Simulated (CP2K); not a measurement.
# NEXAFS of fulvene from linear-response TDDFT, part 2 of 3

Wanted: line positions and strengths at the C K edge of fulvene.

CP2K 2026.2; core excitations of fulvene by linear-response TDDFT with core-valence separation.

So far. Step 2 (Relaxing the start structure): The optimisation converged. Bond lengths (Å): C1–C2 1.349, C2–C3 1.472, C2–C6 1.473, C3–C4 1.361, C4–C5 1.474, C5–C6 1.361, C–H 1.086 to 1.090.

## Step 4: GW2X correction, C K edge

Level of this step: core excitations by linear-response TDDFT with core-valence separation, all-electron GAPW, PBEh(45%), GW2X correction of the core level (CP2K).

Changed: GW2X switched on. The orbitals of the earlier run with this functional and basis are copied in, so most of the SCF is skipped.

Contents of run.inp:

```
&GLOBAL
  PROJECT mol
  RUN_TYPE ENERGY
  PRINT_LEVEL LOW
  PREFERRED_DIAG_LIBRARY SCALAPACK
&END GLOBAL
&FORCE_EVAL
  &DFT
    BASIS_SET_FILE_NAME EMSL_BASIS_SETS
    POTENTIAL_FILE_NAME POTENTIAL
    AUTO_BASIS RI_XAS MEDIUM
    CHARGE 0
    &MGRID
      CUTOFF 300
      REL_CUTOFF 50
      NGRIDS 5
    &END MGRID
    &QS
      METHOD GAPW
    &END QS
    &POISSON
      PERIODIC NONE
      PSOLVER WAVELET
    &END POISSON
    &SCF
      SCF_GUESS RESTART
      EPS_SCF 1.0E-07
      MAX_SCF 60
    &END SCF
    &XC
      &XC_FUNCTIONAL
        &HYB_GGA_XC_PBEH
          _BETA 0.45
        &END HYB_GGA_XC_PBEH
      &END XC_FUNCTIONAL
      &HF
        FRACTION 0.45
        &MEMORY
          MAX_MEMORY 6000
        &END MEMORY
      &END HF
    &END XC
    &XAS_TDP
      &DONOR_STATES
        DEFINE_EXCITED BY_INDEX
        ATOM_LIST 1 2 3 4
        STATE_TYPES 1s 1s 1s 1s
        N_SEARCH 6
        LOCALIZE
      &END DONOR_STATES
      TAMM_DANCOFF T
      N_EXCITED 30
      GRID C 150 200
      &KERNEL
        RI_REGION 3
        &XC_FUNCTIONAL
          &HYB_GGA_XC_PBEH
            _BETA 0.45
          &END HYB_GGA_XC_PBEH
        &END XC_FUNCTIONAL
        &EXACT_EXCHANGE
          FRACTION 0.45
        &END EXACT_EXCHANGE
      &END KERNEL
      &GW2X
      &END GW2X
    &END XAS_TDP
    &LOCALIZE
    &END LOCALIZE
  &END DFT
  &SUBSYS
    &CELL
      ABC 13 13 13
      PERIODIC NONE
    &END CELL
    &TOPOLOGY
      &CENTER_COORDINATES
      &END CENTER_COORDINATES
    &END TOPOLOGY
    &COORD
      C     1.964030   -0.037561    0.491749
      C     0.655208   -0.012713    0.163951
      C    -0.239834   -1.173286    0.024104
      C    -1.472386   -0.707707   -0.315529
      C    -1.421098    0.762807   -0.408422
      C    -0.157581    1.180749   -0.124882
      H     2.544277    0.882236    0.571048
      H     2.480007   -0.977619    0.688856
      H     0.062402   -2.205937    0.173986
      H    -2.362620   -1.306908   -0.494771
      H    -2.268311    1.395191   -0.665530
      H     0.215904    2.200748   -0.104559
    &END COORD
    &KIND C
      BASIS_SET aug-cc-pVDZ
      POTENTIAL ALL
    &END KIND
    &KIND H
      BASIS_SET aug-cc-pVDZ
      POTENTIAL ALL
    &END KIND
  &END SUBSYS
&END FORCE_EVAL
```

Started as:

```console
$ OMP_NUM_THREADS=4 cp2k.psmp -i run.inp -o run.out
```

Numbers of over 12 decimals in the logs are rounded to 6 here.

Output:

```text
 [... SCF ...]
 Total energy:                                              -231.958985
 [...]
  # Start of calculations for donor state of type 1s for atom   2 of kind C
    The following localized MO(s) have been associated with the donor state(s)
    based on the overlap with the components of a minimal STO basis:
                                             Spin   MO index     overlap(sum)
                                                1          2          0.98444
    The next best overlap for spin 1 is 0.00000 for MO with index    1
    Mulliken population analysis retricted to the associated MO(s) yields:
                                                  Spin  MO index     charge
                                                     1         2      0.983
    - GW2X correction for donor MO with spin  1 and MO index    2:
                             iteration                convergence (eV)
                                     1                       11.461660
                                     2                        1.899178
                                     3                        0.021726
                                     4                        0.000003
      Final GW2X shift for this donor MO (eV):   5.722251
    Calculations done:
    First singlet XAS excitation energy (eV):                286.413554
    Ionization potentials for XPS (GW2X):                    292.138292
  # Start of calculations for donor state of type 1s for atom   3 of kind C
    The following localized MO(s) have been associated with the donor state(s)
    based on the overlap with the components of a minimal STO basis:
                                             Spin   MO index     overlap(sum)
                                                1          6          0.97254
    The next best overlap for spin 1 is 0.00000 for MO with index    1
    Mulliken population analysis retricted to the associated MO(s) yields:
                                                  Spin  MO index     charge
                                                     1         6      0.970
    - GW2X correction for donor MO with spin  1 and MO index    6:
                             iteration                convergence (eV)
[...]
Final GW2X shift for this donor MO (eV):   5.824244
    Calculations done:
    First singlet XAS excitation energy (eV):                286.145055
    Ionization potentials for XPS (GW2X):                    291.668799
  # Computing the RI 3-center Exchange integrals for batch    2(/   2) of 2 atoms of kind: C
  # Start of calculations for donor state of type 1s for atom   1 of kind C
    The following localized MO(s) have been associated with the donor state(s)
    based on the overlap with the components of a minimal STO basis:
                                             Spin   MO index     overlap(sum)
                                                1          1          0.98620
    The next best overlap for spin 1 is 0.00000 for MO with index    1
    Mulliken population analysis retricted to the associated MO(s) yields:
                                                  Spin  MO index     charge
                                                     1         1      0.985
    - GW2X correction for donor MO with spin  1 and MO index    1:
                             iteration                convergence (eV)
[...]
Final GW2X shift for this donor MO (eV):   5.709102
    Calculations done:
    First singlet XAS excitation energy (eV):                285.721278
    Ionization potentials for XPS (GW2X):                    292.235691
  # Start of calculations for donor state of type 1s for atom   4 of kind C
    The following localized MO(s) have been associated with the donor state(s)
    based on the overlap with the components of a minimal STO basis:
                                             Spin   MO index     overlap(sum)
                                                1          3          0.98044
    The next best overlap for spin 1 is 0.00000 for MO with index    1
    Mulliken population analysis retricted to the associated MO(s) yields:
                                                  Spin  MO index     charge
                                                     1         3      0.979
    - GW2X correction for donor MO with spin  1 and MO index    3:
                             iteration                convergence (eV)
[...]
3                        0.037312
                                     4                        0.000008
      Final GW2X shift for this donor MO (eV):   5.682101
    Calculations done:
    First singlet XAS excitation energy (eV):                286.284054
    Ionization potentials for XPS (GW2X):                    291.706870
  !===========================================================================!
  !     End of TDDFPT driven X-rays absorption spectroscopy calculations      !
  !===========================================================================!
 ENERGY| Total FORCE_EVAL ( QS ) energy [hartree]           -230.657143
```

Run time: 1.8 min. Hardware: 4 threads of AMD EPYC 7571, shared host; peak memory 2.3 GiB; 4.7 min of CPU time.

The closing ENERGY line (-230.657 Ha) differs from the SCF total energy (-231.959 Ha); it is printed after the GW2X step and isn't used here.

Against PBEh(45%) in aug-cc-pVDZ, the leading lines move by +5.71 eV (C1, to 285.72), +5.72 eV (C2, to 286.41), +5.82 eV (C3, to 286.14) and +5.68 eV (C4, to 286.28).

```
atom  GW2X shift (eV)  core ionisation energy (eV)  leading line (eV)  term value (eV)
  C1             5.71                       292.24             285.72             6.52
  C2             5.72                       292.14             286.41             5.73
  C3             5.82                       291.67             286.14             5.53
  C4             5.68                       291.71             286.28             5.43
```

## Step 5: Another functional, C K edge

Changed: functional from PBEh(45%) to PBE0.

Contents of run.inp:

```
&GLOBAL
  PROJECT mol
  RUN_TYPE ENERGY
  PRINT_LEVEL LOW
  PREFERRED_DIAG_LIBRARY SCALAPACK
&END GLOBAL
&FORCE_EVAL
  &DFT
    BASIS_SET_FILE_NAME EMSL_BASIS_SETS
    POTENTIAL_FILE_NAME POTENTIAL
    AUTO_BASIS RI_XAS MEDIUM
    CHARGE 0
    &MGRID
      CUTOFF 300
      REL_CUTOFF 50
      NGRIDS 5
    &END MGRID
    &QS
      METHOD GAPW
    &END QS
    &POISSON
      PERIODIC NONE
      PSOLVER WAVELET
    &END POISSON
    &SCF
      SCF_GUESS ATOMIC
      EPS_SCF 1.0E-07
      MAX_SCF 60
    &END SCF
    &XC
      &XC_FUNCTIONAL
        &HYB_GGA_XC_PBEH
        &END HYB_GGA_XC_PBEH
      &END XC_FUNCTIONAL
      &HF
        FRACTION 0.25
        &MEMORY
          MAX_MEMORY 6000
        &END MEMORY
      &END HF
    &END XC
    &XAS_TDP
      &DONOR_STATES
        DEFINE_EXCITED BY_INDEX
        ATOM_LIST 1 2 3 4
        STATE_TYPES 1s 1s 1s 1s
        N_SEARCH 6
        LOCALIZE
      &END DONOR_STATES
      TAMM_DANCOFF T
      N_EXCITED 30
      GRID C 150 200
      &KERNEL
        RI_REGION 3
        &XC_FUNCTIONAL
          &HYB_GGA_XC_PBEH
          &END HYB_GGA_XC_PBEH
        &END XC_FUNCTIONAL
        &EXACT_EXCHANGE
          FRACTION 0.25
        &END EXACT_EXCHANGE
      &END KERNEL
    &END XAS_TDP
    &LOCALIZE
    &END LOCALIZE
  &END DFT
  &SUBSYS
    &CELL
      ABC 13 13 13
      PERIODIC NONE
    &END CELL
    &TOPOLOGY
      &CENTER_COORDINATES
      &END CENTER_COORDINATES
    &END TOPOLOGY
    &COORD
      C     1.964030   -0.037561    0.491749
      C     0.655208   -0.012713    0.163951
      C    -0.239834   -1.173286    0.024104
      C    -1.472386   -0.707707   -0.315529
      C    -1.421098    0.762807   -0.408422
      C    -0.157581    1.180749   -0.124882
      H     2.544277    0.882236    0.571048
      H     2.480007   -0.977619    0.688856
      H     0.062402   -2.205937    0.173986
      H    -2.362620   -1.306908   -0.494771
      H    -2.268311    1.395191   -0.665530
      H     0.215904    2.200748   -0.104559
    &END COORD
    &KIND C
      BASIS_SET aug-cc-pVDZ
      POTENTIAL ALL
    &END KIND
    &KIND H
      BASIS_SET aug-cc-pVDZ
      POTENTIAL ALL
    &END KIND
  &END SUBSYS
&END FORCE_EVAL
```

Output:

```text
 [... SCF ...]
 Total energy:                                              -231.933970
 [...]
  # Start of calculations for donor state of type 1s for atom   2 of kind C
    The following localized MO(s) have been associated with the donor state(s)
    based on the overlap with the components of a minimal STO basis:
                                             Spin   MO index     overlap(sum)
                                                1          2          0.98100
[...]
Mulliken population analysis retricted to the associated MO(s) yields:
                                                  Spin  MO index     charge
                                                     1         3      0.975
    Calculations done:
    First singlet XAS excitation energy (eV):                274.602616
  !===========================================================================!
  !     End of TDDFPT driven X-rays absorption spectroscopy calculations      !
  !===========================================================================!
 ENERGY| Total FORCE_EVAL ( QS ) energy [hartree]           -231.933970
```

It took 3.5 min on 4 threads; peak memory 2.2 GiB.

Against PBEh(45%) in aug-cc-pVDZ, the leading lines move by -5.54 eV (C1, to 274.47), -5.94 eV (C2, to 274.75), -6.02 eV (C3, to 274.30) and -6.00 eV (C4, to 274.60); the strength of C1's goes from 0.0515 to 0.0401. The next line of C1 over the strength cut lies 3.61 eV higher, against 4.57.

## Step 6: GW2X on another functional, C K edge

Changed: functional from PBEh(45%) to PBE0 and GW2X switched on. The orbitals of the earlier run with this functional and basis are copied in, so most of the SCF is skipped.

Contents of run.inp:

```
&GLOBAL
  PROJECT mol
  RUN_TYPE ENERGY
  PRINT_LEVEL LOW
  PREFERRED_DIAG_LIBRARY SCALAPACK
&END GLOBAL
&FORCE_EVAL
  &DFT
    BASIS_SET_FILE_NAME EMSL_BASIS_SETS
    POTENTIAL_FILE_NAME POTENTIAL
    AUTO_BASIS RI_XAS MEDIUM
    CHARGE 0
    &MGRID
      CUTOFF 300
      REL_CUTOFF 50
      NGRIDS 5
    &END MGRID
    &QS
      METHOD GAPW
    &END QS
    &POISSON
      PERIODIC NONE
      PSOLVER WAVELET
    &END POISSON
    &SCF
      SCF_GUESS RESTART
      EPS_SCF 1.0E-07
      MAX_SCF 60
    &END SCF
    &XC
      &XC_FUNCTIONAL
        &HYB_GGA_XC_PBEH
        &END HYB_GGA_XC_PBEH
      &END XC_FUNCTIONAL
      &HF
        FRACTION 0.25
        &MEMORY
          MAX_MEMORY 6000
        &END MEMORY
      &END HF
    &END XC
    &XAS_TDP
      &DONOR_STATES
        DEFINE_EXCITED BY_INDEX
        ATOM_LIST 1 2 3 4
        STATE_TYPES 1s 1s 1s 1s
        N_SEARCH 6
        LOCALIZE
      &END DONOR_STATES
      TAMM_DANCOFF T
      N_EXCITED 30
      GRID C 150 200
      &KERNEL
        RI_REGION 3
        &XC_FUNCTIONAL
          &HYB_GGA_XC_PBEH
          &END HYB_GGA_XC_PBEH
        &END XC_FUNCTIONAL
        &EXACT_EXCHANGE
          FRACTION 0.25
        &END EXACT_EXCHANGE
      &END KERNEL
      &GW2X
      &END GW2X
    &END XAS_TDP
    &LOCALIZE
    &END LOCALIZE
  &END DFT
  &SUBSYS
    &CELL
      ABC 13 13 13
      PERIODIC NONE
    &END CELL
    &TOPOLOGY
      &CENTER_COORDINATES
      &END CENTER_COORDINATES
    &END TOPOLOGY
    &COORD
      C     1.964030   -0.037561    0.491749
      C     0.655208   -0.012713    0.163951
      C    -0.239834   -1.173286    0.024104
      C    -1.472386   -0.707707   -0.315529
      C    -1.421098    0.762807   -0.408422
      C    -0.157581    1.180749   -0.124882
      H     2.544277    0.882236    0.571048
      H     2.480007   -0.977619    0.688856
      H     0.062402   -2.205937    0.173986
      H    -2.362620   -1.306908   -0.494771
      H    -2.268311    1.395191   -0.665530
      H     0.215904    2.200748   -0.104559
    &END COORD
    &KIND C
      BASIS_SET aug-cc-pVDZ
      POTENTIAL ALL
    &END KIND
    &KIND H
      BASIS_SET aug-cc-pVDZ
      POTENTIAL ALL
    &END KIND
  &END SUBSYS
&END FORCE_EVAL
```

Output:

```text
 [... SCF ...]
 Total energy:                                              -231.933970
 [...]
  # Start of calculations for donor state of type 1s for atom   2 of kind C
    The following localized MO(s) have been associated with the donor state(s)
    based on the overlap with the components of a minimal STO basis:
                                             Spin   MO index     overlap(sum)
                                                1          2          0.98100
[...]
4                        0.000009
      Final GW2X shift for this donor MO (eV):  12.904936
    Calculations done:
    First singlet XAS excitation energy (eV):                287.507553
    Ionization potentials for XPS (GW2X):                    291.534043
  !===========================================================================!
  !     End of TDDFPT driven X-rays absorption spectroscopy calculations      !
  !===========================================================================!
 ENERGY| Total FORCE_EVAL ( QS ) energy [hartree]           -230.645562
```

Run time: 1.7 min. Hardware: 4 threads; peak memory 2.3 GiB; 4.5 min of CPU time.

The closing ENERGY line (-230.646 Ha) differs from the SCF total energy (-231.934 Ha); it is printed after the GW2X step and isn't used here.

Against PBEh(45%) in aug-cc-pVDZ, the leading lines move by +7.33 eV (C1, to 287.34), +7.03 eV (C2, to 287.72), +7.09 eV (C3, to 287.41) and +6.91 eV (C4, to 287.51). The next line of C1 over the strength cut lies 3.61 eV higher, against 4.57.

```
atom  GW2X shift (eV)  core ionisation energy (eV)  leading line (eV)  term value (eV)
  C1            12.87                       292.00             287.34             4.66
  C2            12.97                       292.02             287.72             4.30
  C3            13.11                       291.55             287.41             4.14
  C4            12.90                       291.53             287.51             4.02
```

## Step 7: Another basis, C K edge

Changed: basis from aug-cc-pVDZ to 6-31G*.

Contents of run.inp:

```
&GLOBAL
  PROJECT mol
  RUN_TYPE ENERGY
  PRINT_LEVEL LOW
  PREFERRED_DIAG_LIBRARY SCALAPACK
&END GLOBAL
&FORCE_EVAL
  &DFT
    BASIS_SET_FILE_NAME EMSL_BASIS_SETS
    POTENTIAL_FILE_NAME POTENTIAL
    AUTO_BASIS RI_XAS MEDIUM
    CHARGE 0
    &MGRID
      CUTOFF 300
      REL_CUTOFF 50
      NGRIDS 5
    &END MGRID
    &QS
      METHOD GAPW
    &END QS
    &POISSON
      PERIODIC NONE
      PSOLVER WAVELET
    &END POISSON
    &SCF
      SCF_GUESS ATOMIC
      EPS_SCF 1.0E-07
      MAX_SCF 60
    &END SCF
    &XC
      &XC_FUNCTIONAL
        &HYB_GGA_XC_PBEH
          _BETA 0.45
        &END HYB_GGA_XC_PBEH
      &END XC_FUNCTIONAL
      &HF
        FRACTION 0.45
        &MEMORY
          MAX_MEMORY 6000
        &END MEMORY
      &END HF
    &END XC
    &XAS_TDP
      &DONOR_STATES
        DEFINE_EXCITED BY_INDEX
        ATOM_LIST 1 2 3 4
        STATE_TYPES 1s 1s 1s 1s
        N_SEARCH 6
        LOCALIZE
      &END DONOR_STATES
      TAMM_DANCOFF T
      N_EXCITED 30
      GRID C 150 200
      &KERNEL
        RI_REGION 3
        &XC_FUNCTIONAL
          &HYB_GGA_XC_PBEH
            _BETA 0.45
          &END HYB_GGA_XC_PBEH
        &END XC_FUNCTIONAL
        &EXACT_EXCHANGE
          FRACTION 0.45
        &END EXACT_EXCHANGE
      &END KERNEL
    &END XAS_TDP
    &LOCALIZE
    &END LOCALIZE
  &END DFT
  &SUBSYS
    &CELL
      ABC 13 13 13
      PERIODIC NONE
    &END CELL
    &TOPOLOGY
      &CENTER_COORDINATES
      &END CENTER_COORDINATES
    &END TOPOLOGY
    &COORD
      C     1.964030   -0.037561    0.491749
      C     0.655208   -0.012713    0.163951
      C    -0.239834   -1.173286    0.024104
      C    -1.472386   -0.707707   -0.315529
      C    -1.421098    0.762807   -0.408422
      C    -0.157581    1.180749   -0.124882
      H     2.544277    0.882236    0.571048
      H     2.480007   -0.977619    0.688856
      H     0.062402   -2.205937    0.173986
      H    -2.362620   -1.306908   -0.494771
      H    -2.268311    1.395191   -0.665530
      H     0.215904    2.200748   -0.104559
    &END COORD
    &KIND C
      BASIS_SET 6-31G*
      POTENTIAL ALL
    &END KIND
    &KIND H
      BASIS_SET 6-31G*
      POTENTIAL ALL
    &END KIND
  &END SUBSYS
&END FORCE_EVAL
```

Output:

```text
 [... SCF ...]
 Total energy:                                              -231.926268
 [...]
  # Start of calculations for donor state of type 1s for atom   2 of kind C
    The following localized MO(s) have been associated with the donor state(s)
    based on the overlap with the components of a minimal STO basis:
                                             Spin   MO index     overlap(sum)
                                                1          2          0.99786
[...]
Mulliken population analysis retricted to the associated MO(s) yields:
                                                  Spin  MO index     charge
                                                     1         3      0.998
    Calculations done:
    First singlet XAS excitation energy (eV):                280.585866
  !===========================================================================!
  !     End of TDDFPT driven X-rays absorption spectroscopy calculations      !
  !===========================================================================!
 ENERGY| Total FORCE_EVAL ( QS ) energy [hartree]           -231.926268
```

Run time: 2.3 min. Hardware: 4 threads; peak memory 1.4 GiB.

Against PBEh(45%) in aug-cc-pVDZ, the leading lines move by -0.04 eV (C1, to 279.97), -0.01 eV (C2, to 280.68), +0.02 eV (C3, to 280.34) and -0.01 eV (C4, to 280.59). The next line of C1 over the strength cut lies 6.09 eV higher, against 4.57.

```
                             atom  energy (eV)  states  strength, one atom
         C1 (bonded to C and 2 H)       279.97       1              0.0508
                                        286.06       1              0.0168
                                        286.21       1              0.0443
                                        286.92       1              0.0032
               C2 (bonded to 3 C)       280.68       1              0.0276
                                        284.69       1              0.0412
                                        287.14       1              0.0251
                                        287.69       1              0.0028
C3 (bonded to 2 C and H), 2 alike       280.34       1              0.0331
                                        284.62       1              0.0201
                                        285.70       1              0.0290
                                        287.29       1              0.0184
C4 (bonded to 2 C and H), 2 alike       280.59       1              0.0367
                                        284.35       1              0.0209
                                        285.86       1              0.0297
                                        287.60       1              0.0171
```

[end of part 2 of 3]

[Banner, clock and machine lines of the logs are left out without a mark of their own.]

[Logs are printed without paths, hosts, clocks, repeated set-up lines and the standing remarks that a program may print on its own settings, such as how far it seeks lower states.]

[Hosts, paths, dates, database ids (printed as entryN), source tags and the programs' standing remarks are cut or masked in the printed files.]
